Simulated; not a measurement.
# Surface bands of Ge(111)-(1x1)-In, top site, H below

Aim: the slab bands of Ge(111)-(1x1)-In, top site, H below, with their weight on the outer layers.

Main program and level: unnamed code; plane-wave DFT, LDA, built-in PAW, in the first sound run; inputs show where later runs differ.

## Step 1: The starting structure

The cell holds 12 atoms: 1 H, 10 Ge and 1 In. Its edges and angles: a = 4.002 Å, b = 4.002 Å, c = 36.008 Å, α = 90.0°, β = 90.0°, γ = 120.0°. Vacuum lies along c.

## Step 2: Relaxation

The structure is relaxed first, because levels and dipoles at a surface follow the positions of the outer atoms.

Contents of input.yaml:

```yaml
crystal:
  lattice:
    - [4.00222438, 0.0, 0.0]
    - [-2.00111219, 3.46602799, 0.0]
    - [0.0, 0.0, 36.0081607254]
  atoms:
    - { symbol: H, position: [0.0, 0.0, 0.2499433411] }
    - { symbol: Ge, position: [0.0, 0.0, 0.2916005647] }
    - { symbol: Ge, position: [0.66666667, 0.33333333, 0.3142884947] }
    - { symbol: Ge, position: [0.66666667, 0.33333333, 0.3823522848] }
    - { symbol: Ge, position: [0.33333333, 0.66666667, 0.4050402148] }
    - { symbol: Ge, position: [0.33333333, 0.66666667, 0.4731040049] }
    - { symbol: Ge, position: [0.0, 0.0, 0.4957919349] }
    - { symbol: Ge, position: [0.0, 0.0, 0.563855725] }
    - { symbol: Ge, position: [0.66666667, 0.33333333, 0.586543655] }
    - { symbol: Ge, position: [0.66666667, 0.33333333, 0.6546074451] }
    - { symbol: Ge, position: [0.33333333, 0.66666667, 0.6772953751] }
    - { symbol: In, position: [0.33333333, 0.66666667, 0.7500566589] }
kpoints:
  mp_grid: { grid: [12, 12, 1] }
hamiltonian:
  xc: lda
scf:
  occupations: { method: fermi_dirac, width: 0.1 }
  convergence: { dr2_threshold: 1.0e-08 }
efield:
  axis: 3
  dipole_correction: true
  ramp_position: 0.97
  ramp_width: 0.06
relax:
  f_tol: 0.01
  max_steps: 60
  constraints: [{ sites: [1, 2, 3, 4] }]
output:
  write_potential: true
  write_density: true
  volumetric_format: npy
```

Started as:

```
$ dft run input.yaml --threads 4 --pin off --max-ram 12288MiB --backend cpu --events-out ev --progress --plain --runs-dir out
```

Numbers of over 12 decimals in the logs are rounded to 6 here.

The program printed:

```text
Engine: dft, x86_64-unknown-linux-gnu
Pseudopotentials: kind: paw
Pseudopotential: H, paw, valence charge 1, recommended cutoff 420 eV (normal), H.paw
Pseudopotential: Ge, paw, valence charge 14, recommended cutoff 420 eV (normal), Ge.paw
Pseudopotential: In, paw, valence charge 13, recommended cutoff 420 eV (normal), In.paw
Functional definition: SPW92
  exchange = slater_x
  correlation = pw_c
Crystal: 12 atoms, lattice volume = 499.499 Å³
Basis set: ecut = 420 eV, 9841 PW (Γ)
Bands: 93, of which v1, the nominal top of the filled ones, is band 77 counted from 1 (76 counted from 0)
Symmetry: 6 space group operations
Space group: P3m1 (ITA 156), of the structure as read, at distance tolerance 7.9e-5 Å
k-points: 19 of 144 (time reversal used)
Non-local potential: H, projectors of the file, l = 0: 2, l = 1: 1
Non-local potential: Ge, projectors of the file, l = 0: 2, l = 1: 2, l = 2: 3, l = 3: 1
Non-local potential: In, projectors of the file, l = 0: 2, l = 1: 2, l = 2: 2, l = 3: 2
PAW form: soft (Blöchl's): semilocal exchange-correlation on the pseudo side does not see the compensation charge
PAW frozen core: Ge, regenerated for the run's functional, and the local potential with it (the file was generated under x = pbe(κ = 0.804, μ = 0.219515), c = pbe(β = 0.066725))
PAW frozen core: In, regenerated for the run's functional, and the local potential with it (the file was generated under x = pbe(κ = 0.804, μ = 0.219515), c = pbe(β = 0.066725))
PAW one-centre angular grid: H, 110 points (default); XC on 64 Gauss nodes
PAW one-centre angular grid: Ge, 590 points (default); XC on 64 Gauss nodes
PAW one-centre angular grid: In, 590 points (default); XC on 64 Gauss nodes
Initial density: superposition of atomic densities (neutral atoms: chi_scale 0, normalization atom), corrected by the library's trained network
Initial wavefunctions: pseudopotential atomic-orbital guess
Functional: x = slater, c = lda
SCF iter   1: F=—  HF=-47628.282232 eV  |F-HF|=—  |Δ(HF+E_count)|=         —  Δρ=4.50e-3  dr2=1.53e-1  ethr=1.77e-3  p=-0.037 e·Å  D=-1.35e-2 V/Å  ΔV_dip=0.49 eV  dr2_dipole=3.15e-3  V_vac-E_F(+/−)=5.17/4.68 eV  ⟨swp⟩=6.4  Hψ=6479  notcnv=0  defer=18
efield: sawtooth ramp at fractional position 0.9700 (set: `efield.ramp_position`, or a place that a band, a saddle search or an elastic batch's reference lends), width 0.0600; the density the first Hamiltonian is built on has a dipole p = -0.037 e·Å; the dipole correction subtracts the counter field D = -1.35e-2 V/Å, which shifts the + side's vacuum level by +0.49 eV against the − side's; the planar-averaged density in the ramp window peaks in size at 2.8e-5 e/Å³
preconditioner: auto → LDOS  [metal: Δε(μ)=0.007 eV  Ē_g=21.564 eV  σ=0.100 eV  W_gap=0.02  n_scr=114 (ndim 8)  ℏωp=20.6 eV  f_vac=0.448  D(μ)=2.85/eV (n_scr^D=10)  β→1.0]
SCF iter   2: F=—  HF=-47628.257531 eV  |F-HF|=—  |Δ(HF+E_count)|=   2.47e-2  Δρ=1.92e-3  dr2=4.39e-2  ethr=9.95e-5  p=-0.062 e·Å  D=-2.24e-2 V/Å  ΔV_dip=0.81 eV  dr2_dipole=1.03e-3  V_vac-E_F(+/−)=5.04/4.23 eV  ⟨swp⟩=3.0  Hψ=3784  notcnv=0  defer=55
SCF iter   3: F=—  HF=-47628.248741 eV  |F-HF|=—  |Δ(HF+E_count)|=   8.79e-3  Δρ=8.51e-4  dr2=1.95e-2  ethr=2.85e-5  p=-0.036 e·Å  D=-1.32e-2 V/Å  ΔV_dip=0.47 eV  dr2_dipole=7.74e-6  V_vac-E_F(+/−)=5.01/4.54 eV  ⟨swp⟩=2.1  Hψ=3401  notcnv=0  defer=55
SCF iter   4: F=—  HF=-47628.245329 eV  |F-HF|=—  |Δ(HF+E_count)|=   3.41e-3  Δρ=3.64e-4  dr2=4.39e-3  ethr=1.26e-5  p=-0.046 e·Å  D=-1.68e-2 V/Å  ΔV_dip=0.61 eV  dr2_dipole=7.41e-4  V_vac-E_F(+/−)=4.98/4.38 eV  ⟨swp⟩=2.0  Hψ=1987  notcnv=0  defer=55
SCF iter   5: F=—  HF=-47628.244644 eV  |F-HF|=—  |Δ(HF+E_count)|=   6.86e-4  Δρ=1.48e-4  dr2=1.17e-3  ethr=2.85e-6  p=-0.042 e·Å  D=-1.54e-2 V/Å  ΔV_dip=0.55 eV  dr2_dipole=1.52e-4  V_vac-E_F(+/−)=4.96/4.41 eV  ⟨swp⟩=2.0  Hψ=2017  notcnv=0  defer=55
SCF iter   6: F=—  HF=-47628.244527 eV  |F-HF|=—  |Δ(HF+E_count)|=   1.16e-4  Δρ=8.09e-5  dr2=2.46e-4  ethr=7.58e-7  p=-0.042 e·Å  D=-1.53e-2 V/Å  ΔV_dip=0.55 eV  dr2_dipole=8.83e-5  V_vac-E_F(+/−)=4.94/4.39 eV  ⟨swp⟩=2.1  Hψ=1996  notcnv=0  defer=55
SCF iter   7: F=—  HF=-47628.244487 eV  |F-HF|=—  |Δ(HF+E_count)|=   4.07e-5  Δρ=2.14e-5  dr2=2.13e-5  ethr=1.60e-7  p=-0.040 e·Å  D=-1.46e-2 V/Å  ΔV_dip=0.53 eV  dr2_dipole=6.49e-6  V_vac-E_F(+/−)=4.93/4.40 eV  ⟨swp⟩=2.0  Hψ=2017  notcnv=0  defer=55
SCF iter   8: F=—  HF=-47628.244489 eV  |F-HF|=—  |Δ(HF+E_count)|=   2.26e-6  Δρ=1.04e-5  dr2=2.67e-6  ethr=1.38e-8  p=-0.040 e·Å  D=-1.45e-2 V/Å  ΔV_dip=0.52 eV  dr2_dipole=1.19e-6  V_vac-E_F(+/−)=4.93/4.40 eV  ⟨swp⟩=2.1  Hψ=2241  notcnv=0  defer=54
SCF iter   9: F=—  HF=-47628.244630 eV  |F-HF|=—  |Δ(HF+E_count)|=   1.40e-4  Δρ=3.68e-6  dr2=1.82e-7  ethr=1.74e-9  p=-0.040 e·Å  D=-1.45e-2 V/Å  ΔV_dip=0.52 eV  dr2_dipole=3.24e-8  V_vac-E_F(+/−)=4.93/4.40 eV  ⟨swp⟩=2.0  Hψ=2151  notcnv=0  defer=45
SCF iter  10: F=—  HF=-47628.244630 eV  |F-HF|=—  |Δ(HF+E_count)|=   1.97e-9  Δρ=1.27e-6  dr2=1.69e-8  ethr=1.18e-10  p=-0.040 e·Å  D=-1.45e-2 V/Å  ΔV_dip=0.52 eV  dr2_dipole=2.56e-9  V_vac-E_F(+/−)=4.93/4.40 eV  ⟨swp⟩=2.0  Hψ=2596  notcnv=0  defer=45
SCF iter  11: F=-47628.244630 eV  HF=-47628.244630 eV  |F-HF|=1.52e-9  |Δ(HF+E_count)|=  8.15e-10  Δρ=4.50e-7  dr2=2.16e-9  ethr=6.49e-12  p=-0.040 e·Å  D=-1.45e-2 V/Å  ΔV_dip=0.52 eV  dr2_dipole=7.17e-11  V_vac-E_F(+/−)=4.93/4.40 eV  ⟨swp⟩=8.0  Hψ=9993  notcnv=0
SCF 1 converged in 11 iterations: F = -47628.244630 eV  dr2 = 2.16e-9
  greatest PAW one-centre occupation: 0.998 electrons in one spin orbital (limit 2), on the Ge atom at site 8 (counted from 0), in its partial waves of l = 2
relax step   1: F+E_penalty+E_count = -47628.24462959 eV  Δ(F+E_penalty+E_count) = +0.000e0 eV  max|allowed force component| = 7.852e-1 eV/Å  Δτ_max = 0.0000 Å  (11 SCF iters, accepted)
Initial density: handed on by an earlier stage of this run
Initial wavefunctions: those handed on with the density
iter 1 solved again at ethr=1.85e-5 eV; its pass at ethr=3.10e-3 eV (dr2=2.85e-2 eV) is discarded
SCF iter   1: F=—  HF=-47628.291285 eV  |F-HF|=—  |Δ(HF+E_count)|=         —  Δρ=1.95e-3  dr2=3.18e-2  ethr=1.85e-5  p=-0.040 e·Å  D=-1.45e-2 V/Å  ΔV_dip=0.52 eV  dr2_dipole=9.56e-3  V_vac-E_F(+/−)=4.92/4.40 eV  ⟨swp⟩=2.1  Hψ=5070  notcnv=0  defer=54
[...]
SCF iter   8: F=—  HF=-47628.291755 eV  |F-HF|=—  |Δ(HF+E_count)|=   1.78e-8  Δρ=1.07e-6  dr2=3.04e-8  ethr=1.02e-10  p=-0.025 e·Å  D=-9.21e-3 V/Å  ΔV_dip=0.33 eV  dr2_dipole=9.76e-11  V_vac-E_F(+/−)=4.83/4.50 eV  ⟨swp⟩=2.1  Hψ=2691  notcnv=0  defer=54
SCF iter   9: F=-47628.291755 eV  HF=-47628.291755 eV  |F-HF|=7.57e-10  |Δ(HF+E_count)|=   3.47e-9  Δρ=3.34e-7  dr2=1.46e-9  ethr=6.49e-12  p=-0.025 e·Å  D=-9.21e-3 V/Å  ΔV_dip=0.33 eV  dr2_dipole=3.21e-11  V_vac-E_F(+/−)=4.83/4.50 eV  ⟨swp⟩=8.0  Hψ=9603  notcnv=0
SCF 3 converged in 9 iterations: F = -47628.291755 eV  dr2 = 1.46e-9
relax step   3: F+E_penalty+E_count = -47628.29175503 eV  Δ(F+E_penalty+E_count) = -4.101e-3 eV  max|allowed force component| = 2.548e-2 eV/Å  Δτ_max = 0.0312 Å  (9 SCF iters, accepted)
SCF iter   1: F=—  HF=-47628.291716 eV  |F-HF|=—  |Δ(HF+E_count)|=         —  Δρ=6.97e-5  dr2=9.67e-5  ethr=5.86e-7  p=-0.025 e·Å  D=-9.21e-3 V/Å  ΔV_dip=0.33 eV  dr2_dipole=3.41e-5  V_vac-E_F(+/−)=4.83/4.50 eV  ⟨swp⟩=3.1  Hψ=2949  notcnv=0  defer=54
efield: sawtooth ramp at fractional position 0.9700 (set: `efield.ramp_position`, or a place that a band, a saddle search or an elastic batch's reference lends), width 0.0600; the density the first Hamiltonian is built on has a dipole p = -0.025 e·Å; the dipole correction subtracts the counter field D = -9.21e-3 V/Å, which shifts the + side's vacuum level by +0.33 eV against the − side's; the planar-averaged density in the ramp window peaks in size at 1.6e-5 e/Å³
preconditioner: auto → LDOS  [metal: Δε(μ)=0.076 eV  Ē_g=21.554 eV  σ=0.100 eV  W_gap=0.18  n_scr=114 (ndim 8)  ℏωp=20.6 eV  f_vac=0.445  D(μ)=3.01/eV (n_scr^D=10)  β→1.0]
SCF iter   2: F=—  HF=-47628.291711 eV  |F-HF|=—  |Δ(HF+E_count)|=   5.04e-6  Δρ=3.09e-5  dr2=2.34e-5  ethr=6.28e-8  p=-0.025 e·Å  D=-9.05e-3 V/Å  ΔV_dip=0.33 eV  dr2_dipole=4.86e-6  V_vac-E_F(+/−)=4.82/4.50 eV  ⟨swp⟩=2.0  Hψ=2520  notcnv=0  defer=54
SCF iter   3: F=—  HF=-47628.291710 eV  |F-HF|=—  |Δ(HF+E_count)|=   7.29e-7  Δρ=2.80e-5  dr2=8.93e-6  ethr=1.52e-8  p=-0.025 e·Å  D=-9.05e-3 V/Å  ΔV_dip=0.33 eV  dr2_dipole=6.76e-7  V_vac-E_F(+/−)=4.82/4.50 eV  ⟨swp⟩=2.0  Hψ=2236  notcnv=0  defer=54
SCF iter   4: F=—  HF=-47628.291855 eV  |F-HF|=—  |Δ(HF+E_count)|=   1.44e-4  Δρ=4.99e-6  dr2=8.49e-7  ethr=5.80e-9  p=-0.025 e·Å  D=-9.02e-3 V/Å  ΔV_dip=0.32 eV  dr2_dipole=1.89e-7  V_vac-E_F(+/−)=4.82/4.50 eV  ⟨swp⟩=2.0  Hψ=2241  notcnv=0  defer=54
SCF iter   5: F=—  HF=-47628.291855 eV  |F-HF|=—  |Δ(HF+E_count)|=   6.62e-8  Δρ=2.80e-6  dr2=1.96e-7  ethr=5.51e-10  p=-0.025 e·Å  D=-9.00e-3 V/Å  ΔV_dip=0.32 eV  dr2_dipole=1.25e-8  V_vac-E_F(+/−)=4.82/4.50 eV  ⟨swp⟩=2.0  Hψ=2016  notcnv=0  defer=54
SCF iter   6: F=—  HF=-47628.291855 eV  |F-HF|=—  |Δ(HF+E_count)|=   2.99e-8  Δρ=1.07e-6  dr2=2.15e-8  ethr=1.27e-10  p=-0.025 e·Å  D=-9.01e-3 V/Å  ΔV_dip=0.32 eV  dr2_dipole=2.75e-9  V_vac-E_F(+/−)=4.82/4.50 eV  ⟨swp⟩=2.0  Hψ=2003  notcnv=0  defer=54
SCF iter   7: F=-47628.291855 eV  HF=-47628.291855 eV  |F-HF|=4.25e-9  |Δ(HF+E_count)|=   2.34e-9  Δρ=5.33e-7  dr2=5.97e-9  ethr=6.49e-12  p=-0.025 e·Å  D=-9.00e-3 V/Å  ΔV_dip=0.32 eV  dr2_dipole=7.18e-11  V_vac-E_F(+/−)=4.82/4.50 eV  ⟨swp⟩=8.0  Hψ=9460  notcnv=0
SCF 4 converged in 7 iterations: F = -47628.291855 eV  dr2 = 5.97e-9
relax step   4: F+E_penalty+E_count = -47628.29185466 eV  Δ(F+E_penalty+E_count) = -9.963e-5 eV  max|allowed force component| = 2.531e-3 eV/Å  Δτ_max = 0.0058 Å  (7 SCF iters, accepted)
NSCF: frozen V_eff on 19 k-points
the band table was solved once a step of the walk had ended and its energy, with any forces and stress, was formed, with the checks that follow a solve (8015 applications of the Hamiltonian). They found nothing against the state; the energy, forces and stress were not computed again (output.eigenvalues in the input reference)
WARN: The output density's exchange-correlation potential varies sharply where the density is thin. Do not read a vacuum level from v_tot or v_xc, or from such a field of the output density. On a cell that repeats whose density bears no net charge and no dipole along the vacuum's axis use v_es (v_loc + v_h of the components); under efield.dipole_correction with no amplitude use v_es + v_field, which holds any externa [...]
SCF converged after 7 iterations
Free energy (F): -47628.291855 eV
Harris-Foulkes:  -47628.291855 eV  (|F-HF|=4.25e-9)
Internal energy: -47628.191443 eV  (E = F + TS)
E sigma→0 (E₀):  -47628.241649 eV
Entropy (-TS):   -0.100412 eV (-8.368 meV/atom)
Fermi energy:    1.877910 eV
Dipole field:    D = -0.009009 V/Å  (p = -0.024869 e·Å, saw-weighted, corrected)
Work function:   Φ+ = 4.8213 eV   Φ− = 4.4969 eV
Levels:          The Fermi level and band energies are counted from a zero that moves with the ramp; work functions are not
--- Per-component energies (eV) ---
  E_band       = -2528.391566
  E_kinetic    = 1371.327470
  E_local      = -256681.269416  (includes V_loc(G=0)·N_el)
  E_nonlocal   = 4586.072782
  E_hartree    = 126212.074512
  E_xc         = -972.799988
  E_vxc        = -761.519870  (∫ρ·V_xc dr)
  E_paw        = -23424.944288  (= ΣΔE_a)
  E_vpaw       = -3467.382344  (= ΣTr[D̂ρ^β])
  E_aug_tail   = 0.001893  (compensation charges beyond the density's cutoff)
  E_efield     = 0.000112  (sawtooth field / dipole correction)
  E_vefield    = 0.245440  (∫n·V_field dr)
  E_ewald      = 101261.977683
  E_core_change = 19.367799  (= ΣΔE_core)
  E_smearing   = -0.100412  (= −TS)
  E_closure    = -0.000000  (closes the sum)
  Σ components = -47628.291855   (vs F -47628.291855, Δ=0.00e0)
--- Forces (eV/Å), atoms counted from 1 ---
  atom   1  H      0.00000000    -0.00000000     0.00162680
  atom   2  Ge     0.00000000     0.00000000     0.35047165
  atom   3  Ge     0.00000000    -0.00000000    -0.12393239
  atom   4  Ge    -0.00000000     0.00000000    -0.14436921
  atom   5  Ge    -0.00000000    -0.00000000    -0.08589202
  atom   6  Ge     0.00000000     0.00000000     0.00042833
  atom   7  Ge     0.00000000    -0.00000000    -0.00170269
  atom   8  Ge     0.00000000     0.00000000     0.00064173
  atom   9  Ge     0.00000000    -0.00000000     0.00066503
  atom  10  Ge     0.00000000     0.00000000     0.00123732
  atom  11  Ge     0.00000000    -0.00000000    -0.00253073
  atom  12  In     0.00000000     0.00000000     0.00219738
  max |Σ_I F_I| component: 1.16e-3 eV/Å
--- Band table (eV; the first three rows and the last of 19) ---
  k-point 0: bands = [... 73 lower, 1.7694, 1.7694, 2.0802, 2.0802, 2.1974, 2.4669, 2.5910, 2.8104, ... 12 higher]
  k-point 1: bands = [... 73 lower, 1.2890, 1.6343, 1.8697, 1.9516, 2.9627, 3.2141, 3.3276, 3.5031, ... 12 higher]
  k-point 2: bands = [... 73 lower, 0.8831, 1.2985, 1.6278, 1.7240, 3.4143, 3.6541, 3.7528, 3.8902, ... 12 higher]
  k-point 18: bands = [... 73 lower, -0.4985, -0.3936, -0.3177, 1.7745, 2.3743, 2.3911, 4.0098, 4.0110, ... 12 higher]
--- Relaxed structure (4 steps of the walk, 4 accepted, 0 SCFs on fresh bases) ---
  F+E_penalty+E_count = -47628.29185466 eV   max|allowed force component| = 2.531e-3 eV/Å
  atoms:
    - { symbol: H, position: [-1.1521989784531551e-18, -5.162064297757259e-19, 0.248601] }
    - { symbol: Ge, position: [0.0, 0.0, 0.2916005647] }
    - { symbol: Ge, position: [0.666667, 0.333333, 0.3142884947] }
    - { symbol: Ge, position: [0.666667, 0.333333, 0.3823522848] }
    - { symbol: Ge, position: [0.333333, 0.666667, 0.4050402148] }
    - { symbol: Ge, position: [0.333333, 0.666667, 0.472624] }
    - { symbol: Ge, position: [-5.761117930791879e-19, -2.5810872724115345e-19, 0.495121] }
    - { symbol: Ge, position: [-8.69763400614876e-19, -3.8967007277142467e-19, 0.562842] }
    - { symbol: Ge, position: [0.666667, 0.333333, 0.585306] }
    - { symbol: Ge, position: [0.666667, 0.333333, 0.653072] }
    - { symbol: Ge, position: [0.333333, 0.666667, 0.675928] }
    - { symbol: In, position: [0.333333, 0.666667, 0.751758] }
```

The job ended after 99 s (4 threads of Intel Xeon Platinum 8259CL at 2.50GHz (Skylake/Cascade Lake), shared host; peak memory 1.6 GiB; 6.3 min of CPU time).

The steps of the relaxation:

```
step  energy less that of the first step (eV)  largest force component (eV/Å)
   1                                   0.0000                          0.7852
   2                                  -0.0430                          0.2128
   3                                  -0.0471                          0.0255
   4                                  -0.0472                          0.0025
```

Forces are held to the 6 operations that the run works with; a distortion that breaks them can't arise in this run.

The atoms that moved most (Å):

```
atom     dx     dy      dz  length
In12  0.000  0.000   0.061   0.061
Ge10  0.000  0.000  -0.055   0.055
Ge11  0.000  0.000  -0.049   0.049
  H1  0.000  0.000  -0.048   0.048
 Ge9  0.000  0.000  -0.045   0.045
 Ge8  0.000  0.000  -0.036   0.036
 Ge7  0.000  0.000  -0.024   0.024
 Ge6  0.000  0.000  -0.017   0.017
```

This step gave:

* energy at zero smearing: -47628.2416 eV
* work function, upper face: 4.821 eV
* work function, lower face: 4.497 eV
* dipole along the normal: -0.02487 e·Å
* step between the vacuum levels: 0.3244 eV

The relaxation took 4 steps and lowered the energy by 0.047 eV; the largest force on the free atoms ends at 0.0025 eV/Å.

The work function of the upper face is 4.82 eV.

[end of part 1 of 3]

[Logs are printed without paths, hosts, clocks, repeated set-up lines and the standing remarks that a program may print on its own settings, such as how far it seeks lower states.]

[Hosts, paths, dates, database ids (printed as entryN), source tags and the programs' standing remarks are cut or masked in the printed files.]

[Maps of the electrostatic potential energy from the program leave out the sawtooth potential of an applied field or a dipole correction, so their vacuum need not be flat; planar profiles and work functions include it.]
